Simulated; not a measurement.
# Simulated STM of 1T-CoClI, 2 layers, AA, part 3 of 5

What would an STM show on 1T-CoClI, 2 layers, AA at several biases?

Plane-wave DFT, r2SCAN-D4, built-in PAW (the session's first sound run).

So far. Step 2 (Relaxing the slab): The lattice constant a goes from 3.585 to 3.810 Å.

**3. Images and spectra (continued)**

Level of this step: plane-wave DFT, r2SCAN-D4, built-in PAW; Tersoff-Hamann images.

The spin polarisation of the vacuum states at 4 A by energy, zero at the Fermi level of the run, which the smearing sets inside the gap:

```
energy (eV)  mean over the cell  over Cl (atom 6)  over Co (atom 5)  over I (atom 4)
      -2.90               0.395             0.397             0.599            0.228
      -2.50              -0.625            -0.674            -0.419           -0.630
      -2.10              -0.574            -0.432            -0.704           -0.708
      -1.70               0.241           0.00968             0.494            0.516
      -1.30              -0.360            -0.553            -0.359            0.323
      -0.90              -0.602            -0.505            -0.766           -0.603
      -0.50              -1.000                -1                -1               -1
      -0.10                  -1                 -                 -                -
       0.10                   -                 -                 -                -
       0.50                  -1                -1                -1               -1
       0.90               0.999             0.999             0.999            0.998
       1.30               0.917             0.935             0.824            0.925
       1.70                   1                 1                 1                1
       2.10                   1                 -                 -                -
       2.50                   -                 -                 -                -
       2.90                   -                 -                 -                -
```

States from 0 to 1 eV. The planar mean of the window's density by height over the top atom:

```
height over the top atom (Å)  planar mean of the window's density (e/Å³)
                        1.50                                      2.6e-4
                        1.75                                      1.3e-4
                        2.00                                      6.2e-5
                        2.25                                      3.0e-5
                        2.50                                      1.5e-5
                        2.75                                      7.6e-6
                        3.00                                      3.9e-6
                        3.25                                      2.0e-6
                        3.50                                      1.1e-6
                        3.75                                      5.5e-7
                        4.00                                      2.9e-7
                        4.25                                      1.6e-7
                        4.50                                      8.3e-8
                        4.75                                      4.5e-8
                        5.00                                      2.4e-8
                        5.25                                      1.3e-8
                        5.50                                      7.1e-9
                        5.75                                      3.9e-9
                        6.00                                      2.1e-9
                        6.25                                      1.2e-9
                        6.50                                     6.4e-10
                        6.75                                     3.5e-10
                        7.00                                     1.9e-10
```

Projected DOS per atom over height of the atomic layer and energy from the Fermi level. Layers: I Co Cl I Co Cl from below.

Ten even steps from '_' (0.00 states/eV) to '@' (2.79 states/eV), each cell a mean:
```
__..________
____________
____________
____________
____________
______..@@__
..@@____--__
__--____##__
__##________
____________
______..____
..____++**__
++**__==##..
==##..----..
----..--::..
--::..**##==
##**==--%%::
--%%::==++==
====--::--==
----==..==**
..==**::====
::--==--++**
```
Columns: height of the atomic layer (Å) from 8.5 to 17.6 (not evenly spaced); rows upwards: energy from the Fermi level (eV) from -4.97 to 3.92.

Spin density in the ca plane at fractional y = 0.000, with atoms of Co within 0.2 Å of it.

Ten even steps from '0' (-7.32 × 1e0 e/Å³) to '9' (7.61 × 1e0 e/Å³), each cell a mean:
```
44444444444444444444445576544444444444444234
44444444444444444444444555444444444444444444
44444444444444444444444444444444444444444444
44444444444444444444444444444444444444444444
44444444444444444444444444444444444444444444
44444444444444444444444444444444444444444444
44444444444444444444444444444444444444444444
44444444444444444444444454444444444444444444
44444444444444444444444555544444444444444444
44444444444444444444445697554444444444443014
```
Columns run along c (16.0 Å, from fractional 0.05 to 0.66 of the cell), rows up along a (3.8 Å). Atoms in or near the plane, at fractional coordinates: Co at (0.39, 0.00), Co at (0.63, 0.00).

Band density in the ca plane at fractional y = 0.000, with atoms of Co within 0.2 Å of it.

Ten steps, logarithmic in the rise over the least value, from '0' (0.0 Å⁻³) to '9' (1.7 Å⁻³), each cell a mean:
```
00000000000000000000220000000000000048840000
00000000000000000000000000000000110134431000
00000000000000000000000000000001222111110000
00000000000000011100000000000012332210000000
00000000000000011100000000000012333210000000
00000000000000011100000000000012333210000000
00000000000000001000000000000001222110000000
00000000000000000000000000000001111112210000
00000000000000000000110000000000000146631000
00000000000000000000330000000000000049930000
```
Columns run along c (16.0 Å, from fractional 0.11 to 0.72 of the cell), rows up along a (3.8 Å). Atoms in or near the plane, at fractional coordinates: Co at (0.39, 0.00), Co at (0.63, 0.00).

Band density in the ca plane at fractional y = 0.000, with atoms of Co within 0.2 Å of it.

Ten steps, logarithmic in the rise over the least value, from '0' (0.0 Å⁻³) to '9' (4.2 Å⁻³), each cell a mean:
```
00000000000000000003762000000000000148841000
00000000000000000001331000000000000134431000
00000000000000011100000000000001111111110000
00000000000000112110000000000001222100000000
00000000000000122210000000000011222100000000
00000000000000122110000000000011222100000000
00000000000000111100000000000001121100000000
00000000000000000001111000000000111112210000
00000000000000000002552000000000000146641000
00000000000000000003872000000000000049940000
```
Columns run along c (16.0 Å, from fractional 0.11 to 0.72 of the cell), rows up along a (3.8 Å). Atoms in or near the plane, at fractional coordinates: Co at (0.39, 0.00), Co at (0.63, 0.00).

Over the biases and setpoints the corrugation runs from 0.13 to 0.90 Å.

**4. Another functional: hamiltonian.xc = "rpbe"**

This step: plane-wave DFT, RPBE, built-in PAW; Tersoff-Hamann images, but for the change named below.

The geometry is kept and the functional is RPBE; other changes against the main runs: but for the change named below files, cutoff 500 → 420 and no dispersion term, which doesn't act on the electrons.

Contents of input.yaml:

```yaml
crystal:
  lattice:
    - [3.8104968541, 0.0, 0.0]
    - [-1.905248427, 3.2999870767, 0.0]
    - [0.0, 0.0, 26.0768456913]
  atoms:
    - { symbol: I, position: [0.6666666667, 0.3333333333, 0.3259596694], spin: 0.17 }
    - { symbol: Co, position: [0.0, 0.0, 0.3896969245], spin: 2.54 }
    - { symbol: Cl, position: [0.3333333333, 0.6666666667, 0.4349824617], spin: 0.12 }
    - { symbol: I, position: [0.6666666667, 0.3333333333, 0.5648431412], spin: -0.17 }
    - { symbol: Co, position: [0.0, 0.0, 0.6285468759], spin: -2.54 }
    - { symbol: Cl, position: [0.3333333333, 0.6666666667, 0.6740403306], spin: -0.12 }
magnetization:
  spin_polarized: true
kpoints:
  mp_grid: { grid: [18, 18, 1] }
hamiltonian:
  xc: rpbe
scf:
  occupations: { method: fermi_dirac, width: 0.05 }
  convergence: { dr2_threshold: 1.0e-09 }
  n_extra_bands: 13
efield:
  axis: 3
  dipole_correction: true
  ramp_position: 0.97
  ramp_width: 0.06
output:
  band_densities: [{ e_range: [-1.5, 0] }, { e_range: [0, 1.5] }]
  write_potential: true
  write_density: true
  volumetric_format: npy
```

Launch:

```
$ dft run input.yaml --threads 4 --pin off --max-ram 12288MiB --backend cpu --events-out ev --progress --plain --runs-dir out
```

Numbers of over 12 decimals in the logs are rounded to 6 here.

The program printed:

```text
[...]
Crystal: 6 atoms, lattice volume = 327.906 Å³
Basis set: ecut = 420 eV, 6399 PW (Γ)
Bands: 54, of which v1, the nominal top of the filled ones, is band 41 counted from 1 (40 counted from 0)
Symmetry: 6 space group operations
k-points: 37 of 324 (time reversal used)
[...]
Starting moments: Σ|m| = 5.66 μB on 6 of 6 sites
[...]
SCF iter   2: F=—  HF=-27472.529511 eV  |F-HF|=—  |Δ(HF+E_count)|=    1.33e0  Δρ=1.01e-2 (↑9.99e-3 ↓1.01e-2)  dr2=2.88e-1  dr2_m=1.78e-1  M=-0.010 μB ∫|m|=5.934 μB  β_m=0.51  ethr=1.67e-3  p=-0.015 e·Å  D=-8.26e-3 V/Å  ΔV_dip=0.22 eV  dr2_dipole=1.43e-2  V_vac-E_F(+/−)=5.29/5.07 eV  ⟨swp⟩=3.6  Hψ=8262  notcnv=0  defer=130
density mixer auto → msr1: a metal under ldos (density of states about μ 1.50 of a free-electron gas's, 70 screened modes)
SCF iter   3: F=—  HF=-27474.473905 eV  |F-HF|=—  |Δ(HF+E_count)|=         —  Δρ=1.42e-2 (↑1.42e-2 ↓1.41e-2)  dr2=3.59e-1  dr2_m=2.90e-1  M=-0.010 μB ∫|m|=5.995 μB  β_m=1.00  ethr=3.51e-4  p=-0.037 e·Å  D=-2.04e-2 V/Å  ΔV_dip=0.53 eV  dr2_dipole=3.09e-4  V_vac-E_F(+/−)=5.41/4.88 eV  ⟨swp⟩=4.0  Hψ=9975  notcnv=0  defer=301  κ⁻¹=1.0e0(r=1)
[...]
SCF iter  15: F=-27474.233149 eV  HF=-27474.233149 eV  |F-HF|=9.09e-11  |Δ(HF+E_count)|=   1.64e-9  Δρ=2.16e-7 (↑1.14e-7 ↓2.16e-7)  dr2=1.77e-10  dr2_m=3.97e-11  M=-0.014 μB ∫|m|=5.963 μB  ethr=1.00e-12  p=-0.046 e·Å  D=-2.55e-2 V/Å  ΔV_dip=0.66 eV  dr2_dipole=1.26e-12  V_vac-E_F(+/−)=5.77/5.10 eV  ⟨swp⟩=12.8  Hψ=19297  notcnv=0
SCF 1 converged in 15 iterations: F = -27474.233149 eV  dr2 = 1.77e-10
[...]
SCF converged after 15 iterations
Magnetization: -0.0141 μB (40.9929 up, 41.0071 down)
Absolute magnetization: 5.9628 μB (∫|ρ↑−ρ↓|, with the PAW one-centre terms)
[...]
Per-site moments (μB) at R_I (Å): [(0.190634, 1.137366), (2.411238, 1.029970), (0.137746, 1.029970), (-0.185047, 1.137148), (-2.425371, 1.031030), (-0.145247, 1.031030)]
Free energy (F): -27474.233149 eV
[...]
Internal energy: -27474.218668 eV  (E = F + TS)
E sigma→0 (E₀):  -27474.225908 eV
Entropy (-TS):   -0.014480 eV (-2.413 meV/atom)
Fermi energy:    0.424843 eV
Dipole field:    D = -0.025492 V/Å  (p = -0.046195 e·Å, saw-weighted, corrected)
Work function:   Φ+ = 5.7672 eV   Φ− = 5.1025 eV
[...]
--- Band table (eV; the first three rows and the last of 74) ---
  k-point 0 ↑: bands = [... 37 lower, -0.3513, -0.3513, 0.4247, 0.4247, 0.6856, 2.0507, 2.0507, 3.7067, ... 9 higher]
  k-point 1 ↑: bands = [... 37 lower, -0.3587, -0.2727, 0.2683, 0.3955, 0.7185, 1.9617, 2.0286, 3.8096, ... 9 higher]
  k-point 2 ↑: bands = [... 37 lower, -0.3685, -0.1584, -0.1158, 0.3183, 0.7743, 1.7677, 1.9708, 4.0829, ... 9 higher]
  k-point 36 ↓: bands = [... 37 lower, -0.9719, -0.2516, -0.1500, -0.0007, 0.4977, 1.2722, 1.7469, 4.7352, ... 9 higher]
--- Band densities, each state counted as filled ---
  window                                       electrons  max residual (eV)  cut levels
  e_range: [-1.5, 0]                 4.154321 + 4.129630             3.4e-6           0
  e_range: [0, 1.5]                  2.919753 + 2.962963             4.9e-4           0
```

It took 74 s on 4 threads of Arm Neoverse V1, shared host; peak memory 1.7 GiB.

Numbers from this step:

- energy at zero smearing: -27474.2259 eV
- total moment: -0.01413 μB
- site moments: 0.1906, 2.411, 0.1377, -0.1850, -2.425, -0.1452 μB
- work function, upper face: 5.767 eV
- work function, lower face: 5.102 eV
- dipole along the normal: -0.04620 e·Å
- decay constant at -1.5 V: 1.476 Å⁻¹
- decay constant at +1.5 V: 1.238 Å⁻¹
- step between the vacuum levels: 0.6647 eV

Tip height over the top atom over a1 and a2. Constant current at the density 7.194e-05 e/Å^3, sample bias -1.5 V.

Ten even steps from '0' (2.12 Å) to '9' (2.76 Å):
```
112234456667777766654432211
122345566777777776655432211
223455677888888877655432211
234566778888888877665432212
345567888999998887655432222
445678889999998887654432223
456778899999998877654322223
566788999999998876654322234
567889999999998876543322334
667889999999988766543222345
677889999999887765432222345
677889999998877654322122345
677889999988776543221122345
677888888887765443211123445
677888888877654432100123445
667778877766544321000123445
666777776665433210000123345
566666666554322100000122345
555565555443221000000122344
445555444332211000001122334
444444433322111111111122333
333333322222222222222222223
222222222222223333222222222
222222222333334443333322222
111112223344444444443322211
111122334455555555544332211
111223445566666666554432211
```
Columns: a1 from 0 to 0.963; rows upwards: a2 from 0 to 0.963.

Tip height over the top atom over a1 and a2. Constant current at the density 5.159e-05 e/Å^3, sample bias -1.5 V, tip polarisation 0.4 along the up spin.

Values in Å, 12 rows by 16 columns, each cell a mean:
```
2.24 2.30 2.37 2.45 2.52 2.57 2.60 2.62 2.61 2.59 2.55 2.49 2.42 2.34 2.27 2.23
2.32 2.40 2.48 2.57 2.62 2.66 2.69 2.69 2.67 2.64 2.58 2.51 2.43 2.33 2.27 2.26
2.41 2.50 2.58 2.65 2.70 2.73 2.74 2.72 2.70 2.65 2.58 2.50 2.40 2.32 2.29 2.32
2.49 2.57 2.65 2.70 2.74 2.75 2.75 2.73 2.69 2.63 2.54 2.45 2.36 2.30 2.31 2.38
2.54 2.62 2.68 2.72 2.75 2.75 2.73 2.69 2.64 2.56 2.47 2.37 2.29 2.28 2.34 2.44
2.56 2.63 2.68 2.71 2.72 2.71 2.68 2.63 2.56 2.47 2.36 2.28 2.23 2.28 2.37 2.47
2.55 2.61 2.64 2.66 2.66 2.63 2.59 2.52 2.44 2.34 2.24 2.19 2.20 2.28 2.38 2.47
2.51 2.55 2.58 2.58 2.56 2.53 2.47 2.39 2.31 2.22 2.15 2.14 2.19 2.28 2.37 2.44
2.44 2.46 2.47 2.46 2.44 2.39 2.34 2.27 2.22 2.18 2.16 2.17 2.21 2.28 2.34 2.39
2.35 2.36 2.36 2.35 2.32 2.30 2.28 2.27 2.26 2.26 2.26 2.26 2.26 2.28 2.30 2.33
2.27 2.27 2.27 2.28 2.30 2.32 2.35 2.37 2.38 2.39 2.37 2.35 2.33 2.30 2.28 2.27
2.22 2.24 2.27 2.33 2.39 2.44 2.48 2.50 2.51 2.50 2.48 2.44 2.38 2.32 2.27 2.23
```
Columns: a1 from 0 to 0.963; rows upwards: a2 from 0 to 0.963.

Tip height over the top atom over a1 and a2. Constant current at the density 9.123e-05 e/Å^3, sample bias +1.5 V.

Values in Å, 12 rows by 16 columns, each cell a mean:
```
2.27 2.31 2.37 2.45 2.51 2.56 2.59 2.61 2.60 2.58 2.54 2.48 2.42 2.35 2.29 2.26
2.33 2.40 2.47 2.55 2.60 2.64 2.66 2.67 2.65 2.62 2.56 2.50 2.42 2.35 2.30 2.29
2.41 2.49 2.56 2.63 2.67 2.70 2.71 2.70 2.67 2.62 2.56 2.49 2.41 2.34 2.32 2.35
2.49 2.56 2.63 2.68 2.71 2.72 2.72 2.70 2.66 2.61 2.53 2.46 2.39 2.35 2.36 2.41
2.54 2.61 2.66 2.70 2.72 2.72 2.70 2.67 2.62 2.56 2.48 2.41 2.36 2.35 2.40 2.46
2.56 2.62 2.66 2.68 2.69 2.68 2.66 2.61 2.56 2.49 2.42 2.36 2.34 2.36 2.42 2.49
2.55 2.59 2.62 2.64 2.63 2.62 2.58 2.53 2.47 2.41 2.35 2.32 2.32 2.37 2.43 2.49
2.51 2.54 2.56 2.56 2.55 2.52 2.49 2.44 2.39 2.34 2.30 2.30 2.32 2.37 2.42 2.47
2.44 2.46 2.46 2.46 2.44 2.42 2.39 2.36 2.33 2.31 2.30 2.31 2.33 2.36 2.39 2.42
2.36 2.36 2.36 2.36 2.36 2.35 2.35 2.35 2.36 2.36 2.35 2.35 2.35 2.35 2.35 2.36
2.29 2.29 2.30 2.31 2.34 2.37 2.40 2.42 2.43 2.44 2.42 2.40 2.38 2.34 2.32 2.30
2.25 2.26 2.30 2.35 2.40 2.45 2.49 2.52 2.52 2.52 2.49 2.45 2.40 2.34 2.30 2.26
```
Columns: a1 from 0 to 0.963; rows upwards: a2 from 0 to 0.963.

Tip height over the top atom over a1 and a2. Constant current at the density 1.273e-04 e/Å^3, sample bias +1.5 V, tip polarisation 0.4 along the up spin.

Ten even steps from '_' (2.24 Å) to '@' (2.73 Å):
```
______..::--====++********##********++====--::..______
____..::--====++****############****++====--::..______
__..::--==++++**####%%%%%%%%%%####**++++==--::..______
..::--==++****##%%%%%%%%%%%%%%%%##****++==--::....__..
::--==++****##%%%%%%@@@@@@%%%%%%##****++==--::........
--====++**##%%%%@@@@@@@@@@@@%%%%##**++====--::......::
--==++**##%%%%@@@@@@@@@@@@@@%%%%##**++==--::::....::::
==++**##%%%%@@@@@@@@@@@@@@@@%%%%##**++==--::::..::::--
++****##%%%%@@@@@@@@@@@@@@%%%%##****++==--::::::::--==
++**##%%%%@@@@@@@@@@@@@@@@%%%%##**++==--::::::::::--==
++**##%%%%@@@@@@@@@@@@@@%%%%##**++++==--::::::::--==++
****##%%%%@@@@@@@@@@@@%%%%##****++==--::::::::::--==++
**####%%%%%%@@@@@@%%%%%%####**++==--::::....::::--==++
****##%%%%%%%%%%%%%%%%##****++==----::......::----==++
****####%%%%%%%%%%####****++==----::........::----==++
++****############****++++==----::..........::----==++
++******************++++==----::............::----==++
++++++++****++++++++====--::::......__......::::--====
======++++++========----::::................::::----==
--============------::::::..................::::::----
--------------::::::::::::................::::::::::::
::::::::::::::::::::::::::::::::::::::::::::::::::::::
..................::::::::::--------::::::::::........
________........::::::------------------::::::........
__________....::::----================----::::....____
________....::::--====++++++++++++++====--::::....____
________..::----==++++++********++++++==----::..______
```
Columns: a1 from 0 to 0.963; rows upwards: a2 from 0 to 0.963.

Site moment by atom:

```
atom  site moment (μB)
  I1              0.19
 Co2              2.41
 Cl3              0.14
  I4             -0.19
 Co5             -2.43
 Cl6             -0.15
```

The work function of the upper face is 5.77 eV.

(Continued in part 4 of 5.)

[Logs are printed without paths, hosts, clocks, repeated set-up lines and the standing remarks that a program may print on its own settings, such as how far it seeks lower states.]

[Hosts, paths, dates, database ids (printed as entryN), source tags and the programs' standing remarks are cut or masked in the printed files.]
